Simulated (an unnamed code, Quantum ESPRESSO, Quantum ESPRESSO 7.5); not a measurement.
**From contact to tunnelling: vacuum gaps between two Ag(100) faces**

Wanted: T at the Fermi level along a series, and its decay constant, for vacuum gaps between two Ag(100) faces.

Method: plane-wave DFT, PBE, GBRV ultrasoft pseudopotentials (cross-check by the unnamed code with PAW datasets), in Quantum ESPRESSO 7.5.

Most raw output is cut from this account.

**1. Starting point**

The cell holds 16 atoms: 16 Ag. Cell: a = 2.934 Å, b = 2.934 Å, c = 34.625 Å, α = 90.0°, β = 90.0°, γ = 90.0°. It derives from Ag. Regions: left lead, 8 atoms (8 Ag); right lead, 8 atoms (8 Ag). The structure is stacked along c, and the current runs across the ab planes.

**2. Ground state, 3.5 Å**

One periodic cell holds a stretch of lead, the junction and more lead; the atoms stay as built.

Contents of j0.scf.in:

```
&control
  prefix = 'j0.scf'
  outdir = './out'
  pseudo_dir = './pseudo'
  calculation = 'scf'
  tprnfor = .true.
/
&system
  ibrav = 0
  nat = 16
  ntyp = 1
  ecutwfc = 40
  ecutrho = 200
  occupations = 'smearing'
  smearing = 'mv'
  degauss = 0.01
/
&electrons
  conv_thr = 1e-07
  mixing_beta = 0.25
  electron_maxstep = 120
  mixing_mode = 'local-TF'
/
ATOMIC_SPECIES
  Ag  107.8682  ag_pbe_v1.4.uspp.F.UPF
CELL_PARAMETERS angstrom
  2.93449314192417 0.00000000000000 0.00000000000000
  0.00000000000000 2.93449314192417 0.00000000000000
  0.00000000000000 0.00000000000000 34.62500000000000
ATOMIC_POSITIONS crystal
  Ag  0.000000000000 0.000000000000 0.000000000000
  Ag  0.500000000000 0.500000000000 0.059927797834
  Ag  0.000000000000 0.000000000000 0.119855595668
  Ag  0.500000000000 0.500000000000 0.179783393502
  Ag  0.000000000000 0.000000000000 0.239711191336
  Ag  0.500000000000 0.500000000000 0.299638989170
  Ag  0.000000000000 0.000000000000 0.359566787004
  Ag  0.500000000000 0.500000000000 0.419494584838
  Ag  0.000000000000 0.000000000000 0.520577617329
  Ag  0.500000000000 0.500000000000 0.580505415162
  Ag  0.000000000000 0.000000000000 0.640433212996
  Ag  0.500000000000 0.500000000000 0.700361010830
  Ag  0.000000000000 0.000000000000 0.760288808664
  Ag  0.500000000000 0.500000000000 0.820216606498
  Ag  0.000000000000 0.000000000000 0.880144404332
  Ag  0.500000000000 0.500000000000 0.940072202166
K_POINTS automatic
  8 8 1 0 0 0
```

Launch:

```sh
OMP_NUM_THREADS=1 mpirun -n 8 pw.x -nk 4 -in j0.scf.in > j0.scf.out
```

Read from the output:

- free energy: -64353.3726 eV
- Fermi energy: 15.43 eV

The run needed 11 iterations to bring the estimated error under 1e-07 Ry; the largest force on any atom, held or free, is 0.29 eV/Å.

**3. The open system, 3.5 Å**

prefixt takes both regions from one run: the lead from 0 to bdl, the scattering region from bdl to bds (units of alat). ikind = 1 puts the same lead on both sides. The program's T_tot counts both spins in a run without spin; the tables below give T per spin.

Contents of j0.cond.in:

```
&inputcond
  outdir = './out'
  prefixt = 'j0.scf'
  tran_file = 'j0.cond.dat'
  bdl = 2.8284271247
  bds = 11.7993119511
  ikind = 1
  ewind = 4.0
  epsproj = 1e-05
  nz1 = 7
  energy0 = 0.4
  denergy = -0.4
/
15
  0.00000000 0.00000000 0.01562500
  0.00000000 0.12500000 0.06250000
  0.00000000 0.25000000 0.06250000
  0.00000000 0.37500000 0.06250000
  0.00000000 0.50000000 0.03125000
  0.12500000 0.12500000 0.06250000
  0.12500000 0.25000000 0.12500000
  0.12500000 0.37500000 0.12500000
  0.12500000 0.50000000 0.06250000
  0.25000000 0.25000000 0.06250000
  0.25000000 0.37500000 0.12500000
  0.25000000 0.50000000 0.06250000
  0.37500000 0.37500000 0.06250000
  0.37500000 0.50000000 0.06250000
  0.50000000 0.50000000 0.01562500
3
```

Launch:

```sh
OMP_NUM_THREADS=1 mpirun -n 8 pwcond.x -in j0.cond.in > j0.cond.out
```

Numbers from this step:

| Property | Result |
| --- | --- |
| lead channels at the Fermi level, one spin | 0.8906 |
| transmission at the Fermi level, one spin | 0.4619 |
| conductance | 0.4619 G₀ |

Per spin; mean over the k mesh across the current. Open channels, zone mean against energy, zero at the Fermi level:

```csv
energy (eV),"open channels, zone mean"
-0.400,0.766
0.000,0.891
0.400,1.02
```

Per spin; mean over the k mesh across the current. Table of transmission, zone mean by energy, zero at the Fermi level:

```csv
energy (eV),"transmission, zone mean"
-0.400,0.419
0.000,0.462
0.400,0.504
```

At 0.000 eV; k in fractions of b1, b2. Transmission by k point:

```csv
k1,k2,weight,t,channels
0,0,0.01562,0.9945,1
0,0.125,0.0625,0.9395,1
0,0.25,0.0625,0.7661,1
0,0.375,0.0625,0.5996,1
0,0.5,0.03125,0,0
0.125,0.125,0.0625,0.865,1
0.125,0.25,0.125,0.6958,1
0.125,0.375,0.125,0.5303,1
0.125,0.5,0.0625,0.08732,2
0.25,0.25,0.0625,0.5519,1
0.25,0.375,0.125,0.3578,1
0.25,0.5,0.0625,0,0
0.375,0.375,0.0625,0.1641,1
0.375,0.5,0.0625,0,0
0.5,0.5,0.01562,0,0
```

**4. The same in the unnamed code, 3.5 Å**

As a check, the same structure is run in the unnamed code.

Level of this step: plane-wave DFT, PBE, unnamed-code PAW (unnamed code).

Contents of input.yaml:

```yaml
crystal:
  lattice:
    - [2.9344931419, 0.0, 0.0]
    - [0.0, 2.9344931419, 0.0]
    - [0.0, 0.0, 34.625]
  atoms:
    - { symbol: Ag, position: [0.0, 0.0, 0.0] }
    - { symbol: Ag, position: [0.5, 0.5, 0.0599277978] }
    - { symbol: Ag, position: [0.0, 0.0, 0.1198555957] }
    - { symbol: Ag, position: [0.5, 0.5, 0.1797833935] }
    - { symbol: Ag, position: [0.0, 0.0, 0.2397111913] }
    - { symbol: Ag, position: [0.5, 0.5, 0.2996389892] }
    - { symbol: Ag, position: [0.0, 0.0, 0.359566787] }
    - { symbol: Ag, position: [0.5, 0.5, 0.4194945848] }
    - { symbol: Ag, position: [0.0, 0.0, 0.5205776173] }
    - { symbol: Ag, position: [0.5, 0.5, 0.5805054152] }
    - { symbol: Ag, position: [0.0, 0.0, 0.640433213] }
    - { symbol: Ag, position: [0.5, 0.5, 0.7003610108] }
    - { symbol: Ag, position: [0.0, 0.0, 0.7602888087] }
    - { symbol: Ag, position: [0.5, 0.5, 0.8202166065] }
    - { symbol: Ag, position: [0.0, 0.0, 0.8801444043] }
    - { symbol: Ag, position: [0.5, 0.5, 0.9400722022] }
kpoints:
  mp_grid: { grid: [8, 8, 1] }
hamiltonian:
  xc: pbe
scf:
  occupations: { method: fermi_dirac, width: 0.1 }
  convergence: { dr2_threshold: 1.0e-08 }
output:
  transmission: { leads: [[0, 2]], e_range: [-0.4, 0.4], de: 0.4, kmesh: [8, 8] }
  write_potential: true
  write_density: true
  volumetric_format: npy
  elf: true
```

Launch:

```sh
dft run input.yaml --threads 8 --pin off --max-ram 16384MiB --backend cpu --events-out ev --progress --plain --runs-dir out
```

It took 9.1 s on 8 threads; peak memory 2.1 GiB.

This step gave:

- free energy: -121448.1731 eV
- energy at zero smearing: -121448.1010 eV
- smearing term TS: 0.1442 eV
- Fermi energy: 15.45 eV
- symmetry operations: 16
- step of the lead's Hamiltonian over a period: 9.6 meV

Per spin; mean over the k mesh across the current. The transmission, zone mean by energy, zero at the Fermi level:

```csv
energy (eV),"transmission, zone mean"
-0.400,0.420
0.000,0.462
0.400,0.504
```

Per spin; mean over the k mesh across the current. Table of open channels, zone mean by energy, zero at the Fermi level:

```csv
energy (eV),"open channels, zone mean"
-0.400,0.828
0.000,0.891
0.400,1.02
```

Electrostatic potential energy in the ca plane at fractional y = 0.000, with atoms of Ag within 0.2 Å of it. With pseudopotentials it is smooth inside the atoms' cores, unlike the true potential.

Ten even steps from '0' (-24 eV) to '9' (20 eV), each cell a mean:
```
69999973001589999999984000489999851002799999
89999985324799999999986323689999974235899999
99999998777999999999998777899999998778999999
99999999999999999999999999999999999999999999
99999999888999999999999888999999998889999999
89999997546899999999997545799999986457899999
79999984102689999999985101589999962013799999
69999972000489999999973000379999841002699999
```
Columns run along c (16.0 Å, from fractional 0.27 to 0.73 of the cell; values clipped at the 3rd and 97th percentile), rows up along a (2.9 Å). Atoms in or near the plane, at fractional coordinates: Ag at (0.36, 0.00), Ag at (0.52, 0.00), Ag at (0.64, 0.00).

Valence density in the ca plane at fractional y = 0.000, with atoms of Ag within 0.2 Å of it. It is the smooth field of the valence electrons, not physical close to the nuclei.

Values in e/Å³, 5 rows by 16 columns, each cell a mean:
```
 0  0  2  9  1  0  0  0  7  5  0  0  5  6  0  0
 0  0  0  1  0  0  0  0  1  0  0  0  1  1  0  0
 0  0  0  0  0  0  0  0  0  0  0  0  0  0  0  0
 0  0  1  2  0  0  0  0  2  1  0  0  1  1  0  0
 0  0  3 13  1  0  0  0  9  6  0  0  8  8  0  0
```
Columns run along c (16.0 Å, from fractional 0.27 to 0.73 of the cell), rows up along a (2.9 Å). Atoms in or near the plane, at fractional coordinates: Ag at (0.36, 0.00), Ag at (0.52, 0.00), Ag at (0.64, 0.00).

The unnamed code finds T = 0.462 against pwcond's 0.462.

**5. SCF with pw.x, 4.5 Å**

Level of this step: plane-wave DFT, PBE, GBRV ultrasoft pseudopotentials (Quantum ESPRESSO 7.5).

Contents of j1.scf.in:

```
&control
  prefix = 'j1.scf'
  outdir = './out'
  pseudo_dir = './pseudo'
  calculation = 'scf'
  tprnfor = .true.
/
&system
  ibrav = 0
  nat = 16
  ntyp = 1
  ecutwfc = 40
  ecutrho = 200
  occupations = 'smearing'
  smearing = 'mv'
  degauss = 0.01
/
&electrons
  conv_thr = 1e-07
  mixing_beta = 0.25
  electron_maxstep = 120
  mixing_mode = 'local-TF'
/
ATOMIC_SPECIES
  Ag  107.8682  ag_pbe_v1.4.uspp.F.UPF
CELL_PARAMETERS angstrom
  2.93449314192417 0.00000000000000 0.00000000000000
  0.00000000000000 2.93449314192417 0.00000000000000
  0.00000000000000 0.00000000000000 35.62500000000000
ATOMIC_POSITIONS crystal
  Ag  0.000000000000 0.000000000000 0.000000000000
  Ag  0.500000000000 0.500000000000 0.058245614035
  Ag  0.000000000000 0.000000000000 0.116491228070
  Ag  0.500000000000 0.500000000000 0.174736842105
  Ag  0.000000000000 0.000000000000 0.232982456140
  Ag  0.500000000000 0.500000000000 0.291228070175
  Ag  0.000000000000 0.000000000000 0.349473684211
  Ag  0.500000000000 0.500000000000 0.407719298246
  Ag  0.000000000000 0.000000000000 0.534035087719
  Ag  0.500000000000 0.500000000000 0.592280701754
  Ag  0.000000000000 0.000000000000 0.650526315789
  Ag  0.500000000000 0.500000000000 0.708771929825
  Ag  0.000000000000 0.000000000000 0.767017543860
  Ag  0.500000000000 0.500000000000 0.825263157895
  Ag  0.000000000000 0.000000000000 0.883508771930
  Ag  0.500000000000 0.500000000000 0.941754385965
K_POINTS automatic
  8 8 1 0 0 0
```

Launch:

```sh
OMP_NUM_THREADS=1 mpirun -n 8 pw.x -nk 4 -in j1.scf.in > j1.scf.out
```

Read from the output:

```
free energy  : -64353.1698 eV
Fermi energy : 14.89 eV
```

**6. The open system, 4.5 Å**

j1.cond.in, as its differences from the input of step 3:

```diff
@@ -2,6 +2,6 @@
   outdir = './out'
-  prefixt = 'j0.scf'
-  tran_file = 'j0.cond.dat'
+  prefixt = 'j1.scf'
+  tran_file = 'j1.cond.dat'
   bdl = 2.8284271247
-  bds = 11.7993119511
+  bds = 12.1400863035
   ikind = 1
```

Launch:

```sh
OMP_NUM_THREADS=1 mpirun -n 8 pwcond.x -in j1.cond.in > j1.cond.out
```

Numbers from this step:

```
transmission at the Fermi level, one spin : 0.1443
conductance                               : 0.1443 G₀
```

Per spin; mean over the k mesh across the current. Transmission, zone mean against energy, zero at the Fermi level:

```csv
energy (eV),"transmission, zone mean"
-0.400,0.114
0.000,0.144
0.400,0.180
```

T goes from 0.462 to 0.144, a factor of 3.2.

**7. Cross-check with the unnamed code, 4.5 Å**

Level of this step: plane-wave DFT, PBE, unnamed-code PAW (unnamed code).

Contents of input.yaml:

```yaml
crystal:
  lattice:
    - [2.9344931419, 0.0, 0.0]
    - [0.0, 2.9344931419, 0.0]
    - [0.0, 0.0, 35.625]
  atoms:
    - { symbol: Ag, position: [0.0, 0.0, 0.0] }
    - { symbol: Ag, position: [0.5, 0.5, 0.058245614] }
    - { symbol: Ag, position: [0.0, 0.0, 0.1164912281] }
    - { symbol: Ag, position: [0.5, 0.5, 0.1747368421] }
    - { symbol: Ag, position: [0.0, 0.0, 0.2329824561] }
    - { symbol: Ag, position: [0.5, 0.5, 0.2912280702] }
    - { symbol: Ag, position: [0.0, 0.0, 0.3494736842] }
    - { symbol: Ag, position: [0.5, 0.5, 0.4077192982] }
    - { symbol: Ag, position: [0.0, 0.0, 0.5340350877] }
    - { symbol: Ag, position: [0.5, 0.5, 0.5922807018] }
    - { symbol: Ag, position: [0.0, 0.0, 0.6505263158] }
    - { symbol: Ag, position: [0.5, 0.5, 0.7087719298] }
    - { symbol: Ag, position: [0.0, 0.0, 0.7670175439] }
    - { symbol: Ag, position: [0.5, 0.5, 0.8252631579] }
    - { symbol: Ag, position: [0.0, 0.0, 0.8835087719] }
    - { symbol: Ag, position: [0.5, 0.5, 0.941754386] }
kpoints:
  mp_grid: { grid: [8, 8, 1] }
hamiltonian:
  xc: pbe
scf:
  occupations: { method: fermi_dirac, width: 0.1 }
  convergence: { dr2_threshold: 1.0e-08 }
output:
  transmission: { leads: [[0, 2]], e_range: [-0.4, 0.4], de: 0.4, kmesh: [8, 8] }
  write_potential: true
  write_density: true
  volumetric_format: npy
```

Launch:

```sh
dft run input.yaml --threads 8 --pin off --max-ram 16384MiB --backend cpu --events-out ev --progress --plain --runs-dir out
```

It took 9 s on 8 threads; peak memory 2.1 GiB.

This step gave:

```
free energy                                  : -121447.9767 eV
energy at zero smearing                      : -121447.9009 eV
smearing term TS                             : 0.1516 eV
Fermi energy                                 : 14.91 eV
transmission at the Fermi level, one spin    : 0.1474
step of the lead's Hamiltonian over a period : 10.9 meV
```

Per spin; mean over the k mesh across the current. Transmission, zone mean against energy, zero at the Fermi level:

```csv
energy (eV),"transmission, zone mean"
-0.400,0.117
0.000,0.147
0.400,0.184
```

The unnamed code finds T = 0.147 against pwcond's 0.144.

**8. SCF with pw.x, 5.5 Å**

Level of this step: plane-wave DFT, PBE, GBRV ultrasoft pseudopotentials (Quantum ESPRESSO 7.5).

Contents of j2.scf.in:

```
&control
  prefix = 'j2.scf'
  outdir = './out'
  pseudo_dir = './pseudo'
  calculation = 'scf'
  tprnfor = .true.
/
&system
  ibrav = 0
  nat = 16
  ntyp = 1
  ecutwfc = 40
  ecutrho = 200
  occupations = 'smearing'
  smearing = 'mv'
  degauss = 0.01
/
&electrons
  conv_thr = 1e-07
  mixing_beta = 0.25
  electron_maxstep = 120
  mixing_mode = 'local-TF'
/
ATOMIC_SPECIES
  Ag  107.8682  ag_pbe_v1.4.uspp.F.UPF
CELL_PARAMETERS angstrom
  2.93449314192417 0.00000000000000 0.00000000000000
  0.00000000000000 2.93449314192417 0.00000000000000
  0.00000000000000 0.00000000000000 36.62500000000000
ATOMIC_POSITIONS crystal
  Ag  0.000000000000 0.000000000000 0.000000000000
  Ag  0.500000000000 0.500000000000 0.056655290102
  Ag  0.000000000000 0.000000000000 0.113310580205
  Ag  0.500000000000 0.500000000000 0.169965870307
  Ag  0.000000000000 0.000000000000 0.226621160410
  Ag  0.500000000000 0.500000000000 0.283276450512
  Ag  0.000000000000 0.000000000000 0.339931740614
  Ag  0.500000000000 0.500000000000 0.396587030717
  Ag  0.000000000000 0.000000000000 0.546757679181
  Ag  0.500000000000 0.500000000000 0.603412969283
  Ag  0.000000000000 0.000000000000 0.660068259386
  Ag  0.500000000000 0.500000000000 0.716723549488
  Ag  0.000000000000 0.000000000000 0.773378839590
  Ag  0.500000000000 0.500000000000 0.830034129693
  Ag  0.000000000000 0.000000000000 0.886689419795
  Ag  0.500000000000 0.500000000000 0.943344709898
K_POINTS automatic
  8 8 1 0 0 0
```

Launch:

```sh
OMP_NUM_THREADS=1 mpirun -n 8 pw.x -nk 4 -in j2.scf.in > j2.scf.out
```

Numbers from this step:

- free energy: -64353.1162 eV
- Fermi energy: 14.38 eV

**9. Transmission with pwcond.x, 5.5 Å**

j2.cond.in, as its differences from the input of step 6:

```diff
@@ -2,6 +2,6 @@
   outdir = './out'
-  prefixt = 'j1.scf'
-  tran_file = 'j1.cond.dat'
+  prefixt = 'j2.scf'
+  tran_file = 'j2.cond.dat'
   bdl = 2.8284271247
-  bds = 12.1400863035
+  bds = 12.4808606559
   ikind = 1
```

Launch:

```sh
OMP_NUM_THREADS=1 mpirun -n 8 pwcond.x -in j2.cond.in > j2.cond.out
```

Read from the output:

- lead channels at the Fermi level, one spin: 0.7656
- transmission at the Fermi level, one spin: 0.02910
- conductance: 0.02910 G₀

Per spin; mean over the k mesh across the current. The transmission, zone mean by energy, zero at the Fermi level:

```csv
energy (eV),"transmission, zone mean"
-0.400,0.0197
0.000,0.0291
0.400,0.0434
```

At 0.000 eV; k in fractions of b1, b2. Transmission by k point:

```csv
k1,k2,weight,t,channels
0,0,0.01562,0.2271,1
0,0.125,0.0625,0.1387,1
0,0.25,0.0625,0.0492,1
0,0.375,0.0625,0.01475,1
0,0.5,0.03125,0,0
0.125,0.125,0.0625,0.0896,1
0.125,0.25,0.125,0.03521,1
0.125,0.375,0.125,0.01071,1
0.125,0.5,0.0625,0,0
0.25,0.25,0.0625,0.01569,1
0.25,0.375,0.125,0.004091,1
0.25,0.5,0.0625,0,0
0.375,0.375,0.0625,8.49e-4,1
0.375,0.5,0.0625,0,0
0.5,0.5,0.01562,0,0
```

T goes from 0.144 to 0.0291, a factor of 5.0.

**10. The same in the unnamed code, 5.5 Å**

Level of this step: plane-wave DFT, PBE, unnamed-code PAW (unnamed code).

input.yaml, the sections that differ from step 7:

```yaml
crystal:
  lattice:
    - [2.9344931419, 0.0, 0.0]
    - [0.0, 2.9344931419, 0.0]
    - [0.0, 0.0, 36.625]
  atoms:
    - { symbol: Ag, position: [0.0, 0.0, 0.0] }
    - { symbol: Ag, position: [0.5, 0.5, 0.0566552901] }
    - { symbol: Ag, position: [0.0, 0.0, 0.1133105802] }
    - { symbol: Ag, position: [0.5, 0.5, 0.1699658703] }
    - { symbol: Ag, position: [0.0, 0.0, 0.2266211604] }
    - { symbol: Ag, position: [0.5, 0.5, 0.2832764505] }
    - { symbol: Ag, position: [0.0, 0.0, 0.3399317406] }
    - { symbol: Ag, position: [0.5, 0.5, 0.3965870307] }
    - { symbol: Ag, position: [0.0, 0.0, 0.5467576792] }
    - { symbol: Ag, position: [0.5, 0.5, 0.6034129693] }
    - { symbol: Ag, position: [0.0, 0.0, 0.6600682594] }
    - { symbol: Ag, position: [0.5, 0.5, 0.7167235495] }
    - { symbol: Ag, position: [0.0, 0.0, 0.7733788396] }
    - { symbol: Ag, position: [0.5, 0.5, 0.8300341297] }
    - { symbol: Ag, position: [0.0, 0.0, 0.8866894198] }
    - { symbol: Ag, position: [0.5, 0.5, 0.9433447099] }
# kpoints, hamiltonian, scf, output: as in step 7
```

Launch:

```sh
dft run input.yaml --threads 8 --pin off --max-ram 16384MiB --backend cpu --events-out ev --progress --plain --runs-dir out
```

Elapsed: 9.6 s, on 8 threads; peak memory 2.3 GiB; 69 s of CPU time.

Numbers from this step:

```
free energy                                  : -121447.9254 eV
energy at zero smearing                      : -121447.8465 eV
smearing term TS                             : 0.1577 eV
Fermi energy                                 : 14.40 eV
transmission at the Fermi level, one spin    : 0.02898
lead channels at the Fermi level, one spin   : 0.8906
step of the lead's Hamiltonian over a period : 10.7 meV
```

Per spin; mean over the k mesh across the current. Transmission, zone mean against energy, zero at the Fermi level:

```csv
energy (eV),"transmission, zone mean"
-0.400,0.0197
0.000,0.0290
0.400,0.0431
```

The unnamed code finds T = 0.0290 against pwcond's 0.0291.

(Continued in part 2 of 2.)

[Logs are printed without paths, hosts, clocks, repeated set-up lines and the standing remarks that a program may print on its own settings, such as how far it seeks lower states.]

[Hosts, paths, dates, database ids (printed as entryN), source tags and the programs' standing remarks are cut or masked in the printed files.]

[Maps of the electrostatic potential energy from the unnamed code leave out the sawtooth potential of an applied field or a dipole correction, so their vacuum need not be flat; planar profiles and work functions include it.]
